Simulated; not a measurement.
# Glassy 77SiO2-6SrO-3MgO-10CaO-3Fe2O3 (mol %) (89 atoms): cheaper and dearer calculations compared, part 2 of 2

One fixed geometry of glassy 77SiO2-6SrO-3MgO-10CaO-3Fe2O3 (mol %) (89 atoms) is solved on a ladder of settings. A setting counts as converged where the r.m.s. difference of forces stays under 1 % of the r.m.s. force.

Kohn-Sham DFT, PBE, PAW (set soft_2), plane waves.

The cell: 24 Si, 2 Sr, 1 Mg, 3 Ca, 2 Fe and 57 O. The quench rate of 100 K/ps is orders of magnitude faster than experiment. The network of bonds at the start is that of the classical potential that made the cell. Without a Hubbard term or exact exchange, open shells on Fe are likely too delocalised. Only the Γ point is sampled in the main run, in a cell whose shortest periodic width is 11 Å.

So far. Step 8 (Support functions medium): Forces differ from the reference by 0.72 meV/Å r.m.s., 0.077 % of their size, well within a tolerance of 1 %; the energy by -4.7 meV/atom. It took 3.1 min and 26 cycles; the reference's time can't be set against it, since the two runs asked for unlike analyses. Step 9 (Another setting: hamiltonian.xc = "pbesol"): Forces differ from the reference by 58 meV/Å r.m.s., 6.2 % of their size; the pressure by -3.2 GPa and the gap by -0.017 eV.

**11. The reference in detail (continued)**

ELF in the ac plane at fractional y = 0.614, with atoms of Si and Mg and Ca and O within 0.2 Å of it. It is the smooth field of the valence electrons, not physical close to the nuclei.

Ten even steps from '0' (0.00) to '9' (0.85), each cell a mean:
```
110000025651001221125787421222
000000000000002467521232101111
134300000000003789851000001110
243410000133103799851000000010
134300002688622577520001100000
333220016988972222100135541002
899972028965983255431368873015
986895016999952698884279873016
987995102677523895797146652016
789873000011003897896112210014
234420000000001699862133210000
111000012210000145410255530000
333200024421100000000256530002
343200013322221000000124310001
222211122111221000000000000001
221146776221222100000000000012
211389899611444320001100000012
311498679622455420001100002344
852379998411232100000000014788
862136752000000000000000015899
641001124641011111001454213787
210000389995022222224898631233
100000699997112223237999841233
210000389996012222127999841344
```
Columns run along a (10.5 Å), rows up along c (10.5 Å). Atoms in or near the plane, at fractional coordinates: Si at (0.35, 0.35), Mg at (0.07, 0.85), Ca at (0.30, 0.05), O at (0.58, 0.62), O at (0.21, 0.27), O at (0.07, 0.66), O at (0.36, 0.73).

Mean Löwdin charges: Ca +1.76, Fe +1.54, Mg +1.64, O -0.85, Si +1.73, Sr +1.82 e (they miss 1.3 % of the electrons, so they add up to more than the cell's charge). The cell holds a total moment of 0 μB, from site moments of up to 3.6 μB that point both ways; no search proves this magnetic order the lowest. The largest share in the top eV of filled states is O p (93 % of the projected weight), and in the lowest eV of empty states Fe d (81 % of the projected weight).

**12. Structure statistics**

These statistics describe the geometry on which the runs were made.

Density 2.88 g/cm³, 13.09 Å³ an atom.

Pair distribution functions g(r), in bins of 0.2 Å:

| r (Å) | total | O-O | O-Si | O-Ca | O-Fe | O-Sr | O-Mg |
| --- | --- | --- | --- | --- | --- | --- | --- |
| 1.50 | 1.33 | 0.00 | 3.85 | 0.00 | 0.00 | 0.00 | 0.00 |
| 1.70 | 2.97 | 0.00 | 8.61 | 0.00 | 0.00 | 0.00 | 0.00 |
| 1.90 | 0.28 | 0.00 | 0.00 | 0.00 | 6.66 | 0.00 | 6.35 |
| 2.10 | 0.06 | 0.00 | 0.00 | 0.00 | 0.99 | 0.00 | 1.89 |
| 2.30 | 0.20 | 0.05 | 0.06 | 1.47 | 2.43 | 0.00 | 1.44 |
| 2.50 | 1.34 | 2.66 | 0.05 | 3.53 | 0.67 | 1.84 | 0.00 |
| 2.70 | 1.50 | 3.36 | 0.05 | 1.14 | 0.00 | 2.23 | 0.00 |
| 2.90 | 0.86 | 1.31 | 0.28 | 1.25 | 0.00 | 0.48 | 0.00 |
| 3.10 | 1.03 | 0.78 | 0.59 | 1.44 | 0.85 | 0.85 | 0.00 |
| 3.30 | 0.76 | 0.71 | 0.53 | 0.74 | 0.39 | 0.39 | 1.52 |
| 3.50 | 0.81 | 0.68 | 1.02 | 0.44 | 0.65 | 1.35 | 1.33 |
| 3.70 | 1.08 | 0.61 | 1.56 | 0.39 | 1.19 | 1.48 | 1.75 |
| 3.90 | 1.07 | 0.58 | 1.79 | 0.89 | 0.80 | 0.81 | 0.56 |
| 4.10 | 1.20 | 0.69 | 1.82 | 0.80 | 2.19 | 1.22 | 1.97 |
| 4.30 | 1.22 | 0.82 | 1.54 | 1.47 | 1.98 | 1.98 | 1.32 |
| 4.50 | 0.96 | 1.08 | 0.85 | 1.06 | 1.00 | 0.58 | 1.19 |
| 4.70 | 0.97 | 1.30 | 0.52 | 1.46 | 0.91 | 0.92 | 0.73 |
| 4.90 | 0.94 | 1.12 | 0.59 | 1.68 | 0.85 | 1.35 | 1.36 |
| 5.10 | 1.12 | 1.56 | 0.74 | 0.74 | 0.30 | 1.41 | 0.62 |

Local excerpt of 10 atoms (numbers count through the whole input) about O87, whose charge lies farthest from its element's mean; x, y, z are measured from there.

| atom | x | y | z | distance (Å) | Löwdin charge (e) | moment (μB) | Fx | Fy | Fz (eV/Å) |
| --- | --- | --- | --- | --- | --- | --- | --- | --- | --- |
| O87 | 0.00 | 0.00 | 0.00 | 0.00 | -1.04 | 0.00 | -2.18 | -0.56 | 1.90 |
| Si2 | 1.11 | 0.21 | -1.10 | 1.58 | 1.67 | 0.00 | -1.09 | 1.64 | -1.97 |
| Ca29 | -0.76 | 2.00 | 1.39 | 2.55 | 1.76 | 0.00 | 0.08 | 0.89 | -0.31 |
| O88 | 1.12 | 1.87 | -1.32 | 2.55 | -0.82 | 0.00 | 0.69 | 0.77 | 1.06 |
| Sr25 | -2.19 | -1.25 | 0.61 | 2.60 | 1.81 | 0.00 | 0.29 | -0.51 | 0.06 |
| O48 | 0.46 | -0.18 | -2.62 | 2.66 | -0.81 | 0.00 | -0.58 | -1.53 | 0.04 |
| O52 | 2.57 | -0.29 | -1.02 | 2.78 | -0.96 | 0.00 | 2.98 | -0.97 | 0.46 |
| O85 | 1.95 | -2.13 | 0.87 | 3.01 | -0.79 | 0.00 | -0.77 | 0.84 | -0.61 |
| O84 | -1.35 | 2.38 | -1.43 | 3.09 | -0.81 | 0.00 | -0.98 | -0.57 | 1.35 |
| O60 | -1.30 | 0.03 | 2.83 | 3.12 | -0.97 | 0.10 | -0.89 | 0.77 | -1.03 |

**13. Summary of results**

* free energy per atom: -799.0313 eV/atom
* pressure: 5.323 GPa
* r.m.s. force component: 0.9298 eV/Å
* gap (highest filled to lowest empty level): 0.5266 eV
* wall time of the 8 DFT runs: 9.7 min

What this shows: Tightening the reference moves its forces by 0.067 % with a cutoff of 600 eV and 0.50 % with the k-mesh 2×2×2, within the tolerance. Of the other numerical variants, support functions medium (0.077 %) stays within 1 % of the reference. Among the changes of functional, dispersion, potentials or spin set against this reference that can be judged, functional RPBE moves the forces most, by 63 meV/Å r.m.s. (6.8 %). Left aside here: hamiltonian.xc = "pbesol" (58 meV/Å). At 89 atoms the run with support functions medium takes roughly 7.0 times the time of plane waves (whose run also made extra analyses, so the like-for-like ratio is larger), in 26 SCF cycles against 22. In energy the support functions at preset levels lie below plane waves at 420 eV. Their grid holds more waves than that cutoff, so part of the difference is likely the reference's own basis error.

The highest filled and lowest empty levels differ by 0.527 eV (at Γ alone); a semilocal functional tends to put such gaps too low. In a disordered cell it changes from sample to sample, and tail or defect levels can set it. The cell holds a total moment of 0 μB, from site moments of up to 3.6 μB that point both ways; no search proves this magnetic order the lowest.

Caveats: In the spin-polarised runs the search for a state of lower energy was switched off. The geometry was minimised with a classical potential after classical dynamics and isn't relaxed at this level: its force components are 0.93 eV/Å r.m.s. The run was spin polarised, started with 1 moments up and 1 down in a pattern of our own, ending at 0.0 μB in the cell; that starting order needn't be the real material's, and it bears on forces, charges and levels. With open d shells in the cell, the gap can be one between d levels of these ions, not the gap of the host. The pressure of 5.3 GPa belongs to a cell and atoms that aren't relaxed at this level.

Wall times in the study that this comes from, which may hold more runs than are used here (SCF and DOS, Sr2Ca3MgFe2Si24O57, 89 atoms), all on 8 threads of Intel Xeon Platinum 8488C (Sapphire Rapids), shared host:

| level | k-mesh | cutoff | wall time |
| --- | --- | --- | --- |
| PBE, spin-polarised | 1×1×1 | 420 eV | 27 s |
| PBE, spin-polarised | 1×1×1 | 930 eV | 77 s |
| RPBE, spin-polarised | 1×1×1 | 420 eV | 25 s |
| PBE, spin-polarised | 2×2×2 | 420 eV | 2.8 min |
| – | 1×1×1 | 420 eV | 38 s |
| PBE, spin-polarised | 1×1×1 | 600 eV | 42 s |
| PBE, medium-accuracy support functions, spin-polarised | 1×1×1 | 464 eV | 3.1 min |
| PBEsol, spin-polarised | 1×1×1 | 420 eV | 19 s |

[Logs are printed without paths, hosts, clocks, repeated set-up lines and the standing remarks that a program may print on its own settings, such as how far it seeks lower states.]

[Hosts, paths, dates, database ids (printed as entryN), source tags and the programs' standing remarks are cut or masked in the printed files.]
